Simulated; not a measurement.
```xyz
2
Lattice="3.066 0.000 0.000 0.000 3.066 0.000 0.000 0.000 3.066" Properties=species:S:1:pos:R:3 pbc="T T T" subject="BeSe (model cell, started as CsCl type): the cell at rest" method="DFT PBEsol, scalar-relativistic, plane waves, PAW; PAW set soft_1" program="unnamed code" settings_of_one_run="cutoff 420 eV, 16×16×16 k-mesh, Methfessel-Paxton occupations, smearing width 0.2 eV, PAW set soft 1" cost="4 runs, 6.5 s in all on 4 threads of Intel Xeon Platinum 8488C (Sapphire Rapids), shared host (the runs of this entry)" notes="The structure was built from a prototype and need not be the compound’s stable phase. The PAW files were made for PBE and serve the other functionals too. The starting cell was built on a prototype and not taken from a measurement, so the phase need not exist." space_group_after_relaxation_within_0p01_a="Pm-3m" lattice_constant_a="3.066 Å" lattice_constant_b="3.066 Å" lattice_constant_c="3.066 Å" volume_per_atom="14.4 Å³"
Be    0.000    0.000    0.000
Se    1.533    1.533    1.533
```

[Logs are printed without paths, hosts, clocks, repeated set-up lines and the standing remarks that a program may print on its own settings, such as how far it seeks lower states.]

[Hosts, paths, dates, database ids (printed as entryN), source tags and the programs' standing remarks are cut or masked in the printed files.]
